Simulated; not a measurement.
# Stack of 2H-NbOSe under Sc2CS2 MXene, shifted by a third of the diagonal in a perpendicular field, part 2 of 4

What dipole does a perpendicular field induce in the stack of 2H-NbOSe under Sc2CS2 MXene, shifted by a third of the diagonal? A positive field points along +c.

Plane-wave DFT, PBEsol-D3(BJ), built-in PAW.

So far. Step 2 (Relaxing the slab): The lattice constant a goes from 3.218 to 3.220 Å.

## (3) Atoms held, field 0

A sawtooth potential applies the field, turning back in the middle of the vacuum. With the dipole correction the typed value is the field outside the slab. The induced dipole is small, so the SCF threshold is tight.

The cell differs from the one that the last finished run ended in (c 55.226 → 29.327 Å).

The input, input.yaml:

```yaml
crystal:
  lattice:
    - [3.2204647139, 0.0, 0.0]
    - [-1.6102323569, 2.7890042542, 0.0]
    - [0.0, 0.0, 29.3272676013]
  atoms:
    - { symbol: Se, position: [0.3333333333, 0.6666666667, 0.3068816407] }
    - { symbol: Nb, position: [0.0, 0.0, 0.3688590563], spin: 0.18 }
    - { symbol: O, position: [0.3333333333, 0.6666666667, 0.4001059268], spin: 0.08 }
    - { symbol: S, position: [0.6666666667, 0.3333333333, 0.4847959351], spin: 0.01 }
    - { symbol: Sc, position: [0.0, 0.0, 0.5434204991] }
    - { symbol: C, position: [0.3333333333, 0.6666666667, 0.5883595195] }
    - { symbol: Sc, position: [0.6666666667, 0.3333333333, 0.6334983704] }
    - { symbol: S, position: [0.0, 0.0, 0.6931183593] }
magnetization:
  spin_polarized: true
kpoints:
  mp_grid: { grid: [18, 18, 1] }
  band_path:
    path: [[0, 0, 0], [0.5, 0, 0], [0.33333333, 0.33333333, 0], [0, 0, 0]]
    npoints: 16
hamiltonian:
  xc: pbesol
  dispersion: d3bj
scf:
  occupations: { method: fermi_dirac, width: 0.02585 }
  convergence: { dr2_threshold: 1.0e-10 }
efield:
  axis: 3
  dipole_correction: true
  ramp_position: 0.97
  ramp_width: 0.06
  amplitude: 0
output:
  dos: { projected: true, e_range: [-6, 5] }
  bader: true
  write_potential: true
  write_density: true
  volumetric_format: npy
  elf: true
```

Run with:

```
$ dft run input.yaml --threads 4 --pin off --max-ram 12288MiB --backend cpu --events-out ev --progress --plain --runs-dir out
```

Numbers of over 12 decimals in the logs are rounded to 6 here.

The program printed:

```text
[...]
Crystal: 8 atoms, lattice volume = 263.414 Å³
Basis set: ecut = 420 eV, 5247 PW (Γ)
Bands: 45, of which v1, the nominal top of the filled ones, is band 37 counted from 1 (36 counted from 0)
Symmetry: 6 space group operations
k-points: 37 of 324 (time reversal used)
[...]
Starting moments: Σ|m| = 0.27 μB on 3 of 8 sites
[...]
SCF iter   1: F=—  HF=-16729.967986 eV  |F-HF|=—  |Δ(HF+E_count)|=         —  Δρ=3.60e-2 (↑3.60e-2 ↓3.55e-2)  dr2=1.43e2  dr2_m=1.05e-2  M=0.046 μB ∫|m|=0.056 μB  β_m=0.36  ethr=3.10e-3  p=0.000 e·Å  D=1.26e-6 V/Å  ΔV_dip=-0.00 eV  dr2_dipole=4.40e1  V_vac-E_F(+/−)=8.04/8.04 eV  ⟨swp⟩=9.2  Hψ=15248  notcnv=0
[...]
efield: sawtooth ramp at fractional position 0.9700 (set: `efield.ramp_position`, or a place that a band, a saddle search or an elastic batch's reference lends), width 0.0600; the density the first Hamiltonian is built on has a dipole p = 0.000 e·Å; the dipole correction subtracts the counter field D = 1.26e-6 V/Å, which shifts the + side's vacuum level by -0.00 eV against the − side's; the planar-averaged density in the ramp window peaks in size at 7.5e-6 e/Å³
[...]
SCF iter   2: F=—  HF=-16728.205297 eV  |F-HF|=—  |Δ(HF+E_count)|=    1.76e0  Δρ=1.52e-2 (↑1.52e-2 ↓1.42e-2)  dr2=5.00e1  dr2_m=4.53e-3  M=0.014 μB ∫|m|=0.031 μB  β_m=0.38  ethr=3.10e-3  p=0.024 e·Å  D=1.63e-2 V/Å  ΔV_dip=-0.48 eV  dr2_dipole=2.13e1  V_vac-E_F(+/−)=7.11/7.59 eV  ⟨swp⟩=3.1  Hψ=6791  notcnv=0  defer=221
density mixer auto → msr1: a metal under ldos (density of states about μ 1.05 of a free-electron gas's, 20 screened modes)
SCF iter   3: F=—  HF=-16727.997843 eV  |F-HF|=—  |Δ(HF+E_count)|=   2.07e-1  Δρ=1.11e-2 (↑1.11e-2 ↓1.10e-2)  dr2=3.85e0  dr2_m=3.21e-4  M=0.101 μB ∫|m|=0.102 μB  β_m=0.47  ethr=3.10e-3  p=-0.051 e·Å  D=-3.49e-2 V/Å  ΔV_dip=1.02 eV  dr2_dipole=8.36e-1  V_vac-E_F(+/−)=6.41/5.39 eV  ⟨swp⟩=3.6  Hψ=6107  notcnv=0  defer=218
[...]
SCF iter  19: F=-16727.775754 eV  HF=-16727.775754 eV  |F-HF|=2.55e-11  |Δ(HF+E_count)|=  1.46e-11  Δρ=3.23e-8 (↑1.80e-8 ↓3.23e-8)  dr2=3.33e-11  dr2_m=8.46e-13  M=0.636 μB ∫|m|=0.656 μB  ethr=1.00e-12  p=-0.076 e·Å  D=-5.19e-2 V/Å  ΔV_dip=1.52 eV  dr2_dipole=6.15e-12  V_vac-E_F(+/−)=6.78/5.25 eV  ⟨swp⟩=13.9  Hψ=12265  notcnv=0
SCF 1 converged in 19 iterations: F = -16727.775754 eV  dr2 = 3.33e-11
[...]
NSCF: frozen V_eff on 49 k-points
efield: sawtooth ramp at fractional position 0.9700 (kept from the solve that this one continues, or follows in the run), width 0.0600; the density the first Hamiltonian is built on has a dipole p = -0.076 e·Å; the dipole correction subtracts the counter field D = -5.19e-2 V/Å, which shifts the + side's vacuum level by +1.52 eV against the − side's; the planar-averaged density in the ramp window peaks in size at 7.4e-6 e/Å³
SCF converged after 19 iterations
Magnetization: 0.6357 μB (36.8179 up, 36.1821 down)
Absolute magnetization: 0.6559 μB (∫|ρ↑−ρ↓|, with the PAW one-centre terms)
[...]
Per-site moments (μB) at R_I (Å): [(0.00217475, 1.072572), (0.206504, 0.855069), (0.096510, 0.855069), (0.013541, 1.044621), (0.00152423, 0.940110), (-0.000279513, 0.940110), (2.3868925014299884e-6, 0.941510), (-0.00199724, 1.052833)]
Free energy (F): -16727.775754 eV
[...]
Internal energy: -16727.767056 eV  (E = F + TS)
E sigma→0 (E₀):  -16727.771405 eV
Entropy (-TS):   -0.008698 eV (-1.087 meV/atom)
Fermi energy:    1.752536 eV
Dipole field:    D = -0.051931 V/Å  (p = -0.075598 e·Å, saw-weighted, corrected)
Work function:   Φ+ = 6.7765 eV   Φ− = 5.2535 eV
Levels:          The Fermi level and band energies are counted from a zero that moves with the ramp; work functions are not
[...]
--- Band table (eV; the first three rows and the last of 74) ---
  k-point 0 ↑: bands = [... 33 lower, 2.3887, 2.3887, 2.9733, 3.4310, 3.4310, 4.3376, 4.7255, 4.7255, ... 4 higher]
  k-point 1 ↑: bands = [... 33 lower, 2.2510, 2.3597, 2.9118, 3.1153, 3.3137, 4.3895, 4.5751, 4.7573, ... 4 higher]
  k-point 2 ↑: bands = [... 33 lower, 1.9465, 2.2726, 2.4028, 2.6969, 3.0479, 4.2660, 4.3992, 4.7661, ... 4 higher]
  k-point 36 ↓: bands = [... 33 lower, 0.1182, 0.3183, 0.4369, 0.9558, 1.5923, 3.5449, 5.0151, 5.4067, ... 4 higher]
--- Bader charges: 8 sites ---
  site symbol  charge [e]  shift [e]    m [muB]
     0     Se     -0.5869     0.0006     0.0385
     1     Nb      1.7751     0.0001     0.4338
     2      O     -1.1315     0.0005     0.1439
     3      S     -0.7679     0.0003     0.0196
     4     Sc      1.6111     0.0006     0.0024
     5      C     -1.8022     0.0005     0.0001
     6     Sc      1.6147     0.0005     0.0000
     7      S     -0.7125     0.0003    -0.0026
  estimated error of the sums over rays = 8.0e-4 e
```

Run time: 39 s. Hardware: 4 threads of Intel Xeon 6975P-C (Granite Rapids), shared host; peak memory 1.4 GiB.

This step gave:

```
energy at zero smearing        : -16727.7714 eV
total moment                   : 0.6357 μB
site moments                   : 0.002175, 0.2065, 0.09651, 0.01354, 0.001524, -2.80e-4, 2.39e-6, -0.001997 μB
work function, upper face      : 6.777 eV
work function, lower face      : 5.254 eV
dipole along the normal        : -0.07560 e·Å
step between the vacuum levels : 1.523 eV
```

Running mean over a fixed 2.8 Å (it still follows the layers) of the planar mean; the ramp of the sawtooth is left out. Table of electron's electrostatic potential energy less the Fermi level by z:

```
z (Å)  electron's electrostatic potential energy less the Fermi level (eV)
    4                                                                 5.25
    5                                                                 5.25
    6                                                                 5.20
    7                                                                 4.14
    8                                                                0.567
    9                                                                -3.63
   10                                                                -10.1
   11                                                                -10.5
   12                                                                -5.74
   13                                                               -0.988
   14                                                                -1.58
   15                                                                -6.49
   16                                                                -6.52
   17                                                                -7.09
   18                                                                -6.71
   19                                                                -6.49
   20                                                                -4.16
   21                                                                0.409
   22                                                                 4.78
   23                                                                 6.68
   24                                                                 6.77
   25                                                                 6.78
   26                                                                 6.78
```

The density of states has structure finer than the step of the table below, so its rows give means over 0.2 eV, whole bins alone (the curve runs from -6 to 1.99 eV). Peaks (eV: height): total -2.50: 11.5, -2.36: 9.69, -2.00: 10.6, -1.48: 10.6, -0.79: 10.2, -0.62: 11.4, -0.43: 10.3; up -5.34: 6.52, -2.50: 6.09, -2.00: 6.58, -1.51: 5.58, -0.62: 7.62, -0.43: 5.49, -0.24: 5.33; down -2.47: 5.82, -2.36: 6.46, -1.97: 6.32, -1.92: 5.49, -1.48: 5.10, -0.79: 5.18, 0.12: 6.15.

Density of states against energy, zero at the Fermi level; means over each step; values in states/eV a cell:

```
energy (eV)  total     up   down
       -5.8   2.07   1.31  0.756
       -5.6   4.53   2.81   1.72
       -5.4   5.58   2.85   2.73
       -5.2   4.70   2.20   2.50
       -5.0   2.74  0.664   2.07
       -4.8  1.000  0.574  0.426
       -4.6   1.15  0.569  0.580
       -4.4   1.56  0.859  0.697
       -4.2   1.46  0.593  0.867
       -4.0   1.66  0.787  0.869
       -3.8   2.12   1.15  0.973
       -3.6   3.78   1.85   1.93
       -3.4   3.77   1.85   1.92
       -3.2   4.45   2.25   2.20
       -3.0   2.13   1.05   1.08
       -2.8   4.14   2.13   2.01
       -2.6   4.77   2.49   2.27
       -2.4   7.14   3.27   3.87
       -2.2   5.11   2.89   2.23
       -2.0   7.35   3.47   3.88
       -1.8   6.49   3.24   3.26
       -1.6   6.54   3.40   3.14
       -1.4   7.28   3.50   3.78
       -1.2   5.70   2.80   2.91
       -1.0   5.79   2.85   2.94
       -0.8   7.83   3.83   4.00
       -0.6   8.55   4.61   3.94
       -0.4   7.45   4.30   3.15
       -0.2   4.99   3.26   1.73
        0.0   4.26   1.70   2.57
        0.2   4.42   1.42   3.00
        0.4   2.86   1.32   1.54
        0.6   2.00  0.935   1.06
        0.8   1.01  0.481  0.525
        1.0  0.836  0.401  0.435
        1.2   1.06  0.507  0.554
        1.4   1.20  0.575  0.620
        1.6   1.47  0.933  0.534
        1.8   1.69   1.06  0.627
```

Projected DOS per atom over height of the atomic layer and energy from the Fermi level. Layers: Se Nb O S Sc C Sc S from below.

Ten even steps from '0' (0.00 states/eV) to '9' (2.71 states/eV), each cell a mean:
```
03001010
01000000
00000000
00000001
02020102
05120112
03142524
01053935
11042424
43041325
62151113
61131213
31041414
20020002
20041013
20030002
10100001
20200000
00200000
22800000
34900000
13500000
```
Columns: height of the atomic layer (Å) from 9 to 20.3 (not evenly spaced); rows upwards: energy from the Fermi level (eV) from -5.96 to 1.96.

Projected DOS per atom, spin up over height of the atomic layer and energy from the Fermi level. Layers: Se Nb O S Sc C Sc S from below.

Ten even steps from '0' (0.00 states/eV) to '9' (1.48 states/eV), each cell a mean:
```
04001010
01000000
00000000
00000001
00020102
02020102
06142424
01043935
11031424
33041225
52141103
62131213
20031314
20020002
20031013
10020002
10000000
20100000
10100000
11500000
24900000
13500000
```
Columns: height of the atomic layer (Å) from 9 to 20.3 (not evenly spaced); rows upwards: energy from the Fermi level (eV) from -5.96 to 1.96.

Projected DOS per atom, spin down over height of the atomic layer and energy from the Fermi level. Layers: Se Nb O S Sc C Sc S from below.

Ten even steps from '_' (0.00 states/eV) to '@' (1.41 states/eV), each cell a mean:
```
__..____..__..__
________________
________________
__..__________..
__::__::__..__::
__%%..::__..__::
______==::++::==
______++--@@--++
....__--::==::==
==::__==..--::++
##::::++....__--
==....--..::..--
--____==..--..==
::____::______::
::____==..__..--
::____::______::
..__..________..
::__::__________
____::__________
::--@@__________
--==%%__________
__--++__________
```
Columns: height of the atomic layer (Å) from 9 to 20.3 (not evenly spaced); rows upwards: energy from the Fermi level (eV) from -5.96 to 1.96.

Deep bands are left out, so band numbers here count from the lowest band kept and differ from the log's. Electronic bands along the path, in eV, zero at the Fermi level; # counts the bands kept:

```
  point  up #13  up #15  up #16  up #17  down #13  down #15  down #16  down #17
      Γ    0.64    1.22    1.68    1.68      0.64      1.64      1.68      1.68
halfway   -0.49    0.04    0.12    0.69     -0.49      0.13      0.41      0.69
      M   -0.88   -0.31   -0.26    0.51     -0.88     -0.30      0.12      0.51
halfway   -1.32   -0.94   -0.70   -0.31     -1.31     -0.94     -0.69      0.11
      K   -1.64   -1.32   -0.80   -0.62     -1.63     -1.32     -0.80     -0.16
halfway   -0.70   -0.41   -0.16   -0.03     -0.69     -0.39     -0.11      0.29
      Γ    0.64    1.22    1.68    1.68      0.64      1.64      1.68      1.68
```

Site moment by atom:

```
atom  site moment (μB)
 Se1             0.002
 Nb2             0.207
  O3             0.097
  S4             0.014
 Sc5             0.002
  C6             0.000
 Sc7             0.000
  S8            -0.002
```

Spin density in the ca plane at fractional y = 0.667, with atoms of Se and O and C within 0.2 Å of it.

Ten even steps from '0' (0.00 e/Å³) to '9' (0.12 e/Å³), each cell a mean:
```
00000000025410000000000000000000000000000000
00000000025420000000000000000000000000000000
00000000023210000000000000000000000000000000
00000000001012100000000000000000000000000000
00000000000178510000000000000000000000000000
00000000000289610000000000000000000000000000
00000000000023200000000000000000000000000000
00000000012100000000000000000000000000000000
```
Columns run along c (16.0 Å, from fractional 0.24 to 0.79 of the cell), rows up along a (3.2 Å). Atoms in or near the plane, at fractional coordinates: Se at (0.31, 0.33), O at (0.40, 0.33), C at (0.59, 0.33).

ELF in the ca plane at fractional y = 0.667, with atoms of Se and O and C within 0.2 Å of it. It is the smooth field of the valence electrons, not physical close to the nuclei.

Ten even steps from '0' (0.00) to '9' (0.89), each cell a mean:
```
00000000000001234421342100037898622211331122
00000000000001223321342100037898622211221122
00000000000246777752122342015777520114664211
00000000013689987874126887201344311258888621
00000000025899953674258679500011112588448862
00000000025899952574258579600001112698338962
00000000013689986874137888301233211368888731
00000000001257788763123453014677520125775210
```
Columns run along c (16.0 Å, from fractional 0.11 to 0.66 of the cell), rows up along a (3.2 Å). Atoms in or near the plane, at fractional coordinates: Se at (0.31, 0.33), O at (0.40, 0.33), C at (0.59, 0.33).

Electrostatic potential energy in the ca plane at fractional y = 0.667, with atoms of Se and O and C within 0.2 Å of it. With pseudopotentials it is smooth inside the atoms' cores, unlike the true potential.

Ten even steps from '0' (-32 eV) to '9' (8 eV), each cell a mean:
```
88886435789999877776567888656777678999999999
98886435789999867776567888655777678999999999
76777656789999888887778888767788889999999999
33357776448999999988887546888899999999999999
56537882003999999999984002788999999999999999
56537882003999999999984001799999999999999999
34357876237999999988887326888899999999999999
65677666789999988887778888877888889999999999
```
Columns run along c (16.0 Å, from fractional 0.29 to 0.84 of the cell; values clipped at the 3rd and 97th percentile), rows up along a (3.2 Å). Atoms in or near the plane, at fractional coordinates: Se at (0.31, 0.33), O at (0.40, 0.33), C at (0.59, 0.33).

The work function of the upper face is 6.78 eV.

## (4) Atoms held, field 0.1 V/Å

Edit input.yaml of step 3 so:

```diff
@@ -30,8 +30,6 @@
   dipole_correction: true
-  ramp_position: 0.97
-  ramp_width: 0.06
-  amplitude: 0
+  ramp_position: 0.9574
+  ramp_width: 0.0801
+  amplitude: 0.1
 output:
-  dos: { projected: true, e_range: [-6, 5] }
-  bader: true
   write_potential: true
@@ -39,2 +37 @@
   volumetric_format: npy
-  elf: true
```

The program printed:

```text
[...]
Crystal: 8 atoms, lattice volume = 263.414 Å³
Basis set: ecut = 420 eV, 5247 PW (Γ)
Bands: 45, of which v1, the nominal top of the filled ones, is band 37 counted from 1 (36 counted from 0)
Symmetry: 6 space group operations
k-points: 37 of 324 (time reversal used)
[...]
Starting moments: Σ|m| = 0.27 μB on 3 of 8 sites
[...]
k-point 0 ↑: bands = [... 33 lower, 2.3950, 2.3950, 2.9773, 3.4375, 3.4375, 4.3459, 4.7266, 4.7266, ... 4 higher]
  k-point 1 ↑: bands = [... 33 lower, 2.2577, 2.3661, 2.9159, 3.1219, 3.3202, 4.3977, 4.5744, 4.7580, ... 4 higher]
  k-point 2 ↑: bands = [... 33 lower, 1.9541, 2.2789, 2.4094, 2.7012, 3.0544, 4.2648, 4.4059, 4.7666, ... 4 higher]
  k-point 36 ↓: bands = [... 33 lower, 0.1247, 0.3236, 0.4516, 0.9617, 1.5937, 3.5462, 5.0110, 5.4143, ... 4 higher]
[key lines of the parts left out:]
SCF converged after 18 iterations
Magnetization: 0.6320 μB (36.8160 up, 36.1840 down)
Free energy (F): -16727.771530 eV
Fermi energy:    1.757870 eV
Dipole field:    D = -0.006094 V/Å  (p = -0.008871 e·Å, saw-weighted, corrected)
```

Wall time 28 s (4 threads); peak memory 1.4 GiB; 1.8 min of CPU time.

The dipole is -0.00887 e·Å, 0.0667 e·Å from its value without field.

## (5) Atoms held, field -0.1 V/Å

Edit input.yaml of step 4 so:

```diff
@@ -32,3 +32,3 @@
   ramp_width: 0.0801
-  amplitude: 0.1
+  amplitude: -0.1
 output:
```

The program printed:

```text
[...]
Crystal: 8 atoms, lattice volume = 263.414 Å³
Basis set: ecut = 420 eV, 5247 PW (Γ)
Bands: 45, of which v1, the nominal top of the filled ones, is band 37 counted from 1 (36 counted from 0)
Symmetry: 6 space group operations
k-points: 37 of 324 (time reversal used)
[...]
Starting moments: Σ|m| = 0.27 μB on 3 of 8 sites
[...]
k-point 0 ↑: bands = [... 33 lower, 2.3895, 2.3895, 2.9765, 3.4317, 3.4317, 4.3364, 4.7318, 4.7318, ... 4 higher]
  k-point 1 ↑: bands = [... 33 lower, 2.2515, 2.3606, 2.9149, 3.1160, 3.3144, 4.3884, 4.5828, 4.7638, ... 4 higher]
  k-point 2 ↑: bands = [... 33 lower, 1.9461, 2.2734, 2.4034, 2.6998, 3.0486, 4.2742, 4.3997, 4.7728, ... 4 higher]
  k-point 36 ↓: bands = [... 33 lower, 0.1190, 0.3202, 0.4295, 0.9571, 1.5981, 3.5508, 5.0264, 5.4064, ... 4 higher]
[key lines of the parts left out:]
SCF converged after 18 iterations
Magnetization: 0.6394 μB (36.8197 up, 36.1803 down)
Free energy (F): -16727.786649 eV
Fermi energy:    1.754415 eV
Dipole field:    D = -0.097758 V/Å  (p = -0.142308 e·Å, saw-weighted, corrected)
```

It took 28 s on 4 threads; peak memory 1.4 GiB.

The dipole is -0.142 e·Å, -0.0667 e·Å from its value without field.

## (6) Single point, field 0.2 V/Å

Edit input.yaml of step 5 so:

```diff
@@ -32,3 +32,3 @@
   ramp_width: 0.0801
-  amplitude: -0.1
+  amplitude: 0.2
 output:
```

The program printed:

```text
[...]
Crystal: 8 atoms, lattice volume = 263.414 Å³
Basis set: ecut = 420 eV, 5247 PW (Γ)
Bands: 45, of which v1, the nominal top of the filled ones, is band 37 counted from 1 (36 counted from 0)
Symmetry: 6 space group operations
k-points: 37 of 324 (time reversal used)
[...]
Starting moments: Σ|m| = 0.27 μB on 3 of 8 sites
[...]
k-point 0 ↑: bands = [... 33 lower, 2.3970, 2.3970, 2.9769, 3.4396, 3.4396, 4.3497, 4.7232, 4.7232, ... 4 higher]
  k-point 1 ↑: bands = [... 33 lower, 2.2599, 2.3680, 2.9156, 3.1240, 3.3223, 4.4014, 4.5691, 4.7544, ... 4 higher]
  k-point 2 ↑: bands = [... 33 lower, 1.9572, 2.2809, 2.4116, 2.7012, 3.0565, 4.2588, 4.4083, 4.7628, ... 4 higher]
  k-point 36 ↓: bands = [... 33 lower, 0.1267, 0.3245, 0.4618, 0.9632, 1.5907, 3.5432, 5.0025, 5.4174, ... 4 higher]
[key lines of the parts left out:]
SCF converged after 18 iterations
Magnetization: 0.6282 μB (36.8141 up, 36.1859 down)
Free energy (F): -16727.773981 eV
Fermi energy:    1.758761 eV
Dipole field:    D = 0.039757 V/Å  (p = 0.057874 e·Å, saw-weighted, corrected)
```

Wall time 27 s (4 threads); peak memory 1.4 GiB; 1.8 min of CPU time.

The dipole is 0.0579 e·Å, 0.133 e·Å from its value without field.

(Continued in part 3 of 4.)

[Logs are printed without paths, hosts, clocks, repeated set-up lines and the standing remarks that a program may print on its own settings, such as how far it seeks lower states.]

[Hosts, paths, dates, database ids (printed as entryN), source tags and the programs' standing remarks are cut or masked in the printed files.]

[Maps of the electrostatic potential energy from the program leave out the sawtooth potential of an applied field or a dipole correction, so their vacuum need not be flat; planar profiles and work functions include it.]
